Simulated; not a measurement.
# CoTe2 in the CdI2 structure: parallel and opposed starts

Several magnetic starts are tried on CoTe2 in the CdI2 structure.

Main program and level: unnamed code; LDA with U = 2.8 eV on Co d, ortho-atomic projectors; plane waves, U on orthogonalised atomic orbitals unless named otherwise, collinear spin, no spin–orbit coupling.

This is a report of a sequence of runs, with most program output left out.

## Step 1: Starting point

The structure is trigonal, space group P-3m1 (No. 164). The conventional cell has a = 3.697 Å, b = 3.697 Å, c = 5.164 Å, α = 90.00°, β = 90.00°, γ = 120.00°. Nearest to Co lie 6 Te at 2.49 Å. Nearest to Te lie 3 Co at 2.49 Å. CdI2 prototype, lattice guessed from radii. Farther neighbours and most contacts between anions are not listed.

This cell was built for the study (CdI2 prototype, lattice guessed from radii), not taken from an experiment; the compound need not form in this structure.

The cell was relaxed beforehand under PBEsol with U = 3.5 eV on Co d, ortho-atomic projectors, D3(BJ) dispersion, from parallel moments.

## Step 2: A first run with parallel moments

One run in the crystal's own cell, under LDA with U = 2.8 eV on Co d, ortho-atomic projectors, shows which elements keep a moment. Transition or f elements with 0.3 μB or more enter the spin model; moments induced on other atoms do not.

File input.yaml:

```yaml
crystal:
  lattice:
    - [3.697127789, 2.7695e-05, 0.0]
    - [-1.848587879, 3.201792739, 0.0]
    - [0.0, 0.0, 5.164203006]
  atoms:
    - { symbol: Co, position: [0.0, 0.0, 0.0], spin: 3.0 }
    - { symbol: Te, position: [0.333333333, 0.666666667, 0.249681375] }
    - { symbol: Te, position: [0.666666667, 0.333333333, 0.750318625] }
magnetization:
  spin_polarized: true
kpoints:
  mp_grid: { grid: [8, 8, 5] }
hamiltonian:
  xc: lda
  hubbard:
    sites: [{ species: Co, l: d, u_eff: 2.8 }]
    projectors: ortho-atomic
scf:
  occupations: { method: fermi_dirac, width: 0.05 }
output:
  eigenvalues: true
```

Launch:

```bash
dft run input.yaml --threads 4 --pin off --max-ram 8192MiB --backend cpu --events-out ev --progress --plain --runs-dir out
```

It took 15 s on 4 threads of Arm Neoverse V2, shared host; peak memory 0.76 GiB.

No atom keeps a moment above 0.05 μB.

The run ends non-magnetic; no element reaches 0.3 μB.

## Step 3: Parallel start

The parallel start is run again with a narrower occupation width, which is kinder to small moments.

input.yaml: that of step 2 with these lines changed.

```diff
@@ -19,3 +19,3 @@
 scf:
-  occupations: { method: fermi_dirac, width: 0.05 }
+  occupations: { method: fermi_dirac, width: 0.04 }
 output:
```

Wall time 17 s (4 threads); peak memory 0.76 GiB.

No atom keeps a moment above 0.05 μB.

The run ends non-magnetic.

## Step 4: Compensated q=(0,0,1/2) +− start

Some crystals lose a parallel moment but keep an opposed one, so this pattern is tried.

input.yaml, the sections that differ from step 3:

```yaml
crystal:
  lattice:
    - [3.697127789, 2.7695e-05, 0.0]
    - [-1.848587879, 3.201792739, 0.0]
    - [0.0, 0.0, 10.328406012]
  atoms:
    - { symbol: Co, position: [0.0, 0.0, 0.0], spin: 3.0 }
    - { symbol: Co, position: [0.0, 0.0, 0.5], spin: -3.0 }
    - { symbol: Te, position: [0.333333333, 0.666666667, 0.1248406875] }
    - { symbol: Te, position: [0.333333333, 0.666666667, 0.6248406875] }
    - { symbol: Te, position: [0.666666667, 0.333333333, 0.3751593125] }
    - { symbol: Te, position: [0.666666667, 0.333333333, 0.8751593125] }
kpoints:
  mp_grid: { grid: [8, 8, 3] }
output:
  eigenvalues: true
  write_density: true
  write_potential: true
  elf: true
  volumetric_format: npy
# magnetization, hamiltonian, scf: as in step 3
```

Run time: 47 s. Hardware: 4 threads; peak memory 1.4 GiB; 3 min of CPU time.

No atom keeps a moment above 0.05 μB.

The run ends non-magnetic.

## Step 5: Compensated q=(0,1/2,0) +− start

This run holds the same structure in another cell (b 3.697 → 7.394 Å, c 10.328 → 5.164 Å).

input.yaml, the sections that differ from step 4:

```yaml
crystal:
  lattice:
    - [3.697127789, 2.7695e-05, 0.0]
    - [-3.697175758, 6.403585478, 0.0]
    - [0.0, 0.0, 5.164203006]
  atoms:
    - { symbol: Co, position: [0.0, 0.0, 0.0], spin: 3.0 }
    - { symbol: Co, position: [0.0, 0.5, 0.0], spin: -3.0 }
    - { symbol: Te, position: [0.333333333, 0.3333333335, 0.249681375] }
    - { symbol: Te, position: [0.333333333, 0.8333333335, 0.249681375] }
    - { symbol: Te, position: [0.666666667, 0.1666666665, 0.750318625] }
    - { symbol: Te, position: [0.666666667, 0.6666666665, 0.750318625] }
kpoints:
  mp_grid: { grid: [8, 4, 5] }
output:
  eigenvalues: true
# magnetization, hamiltonian, scf: as in step 4
```

Elapsed: 63 s, on 4 threads; peak memory 1.2 GiB.

No atom keeps a moment above 0.05 μB.

The run ends non-magnetic.

## Step 6: What came out

- start “parallel +”: non-magnetic
- start “compensated q=(0,0,1/2) +−”: non-magnetic
- start “compensated q=(0,1/2,0) +−”: non-magnetic

**Reading.** CoTe2 in the CdI2 structure keeps no moment at this level from any start that finished. The cell was built from a prototype and relaxed; a distortion that needs a larger cell, or another structure that the compound may prefer, is not captured.

[Logs and program files are shortened in this print: banners, set-up blocks, solver, clock and traceback lines can be left out without a mark of their own.]

[Logs are printed without paths, hosts, clocks, repeated set-up lines and the standing remarks that a program may print on its own settings, such as how far it seeks lower states.]

[Hosts, paths, dates, database ids (printed as entryN), source tags and the programs' standing remarks are cut or masked in the printed files.]

[Where a cell is said to come from a database of computed structures, the database is the Materials Project.]
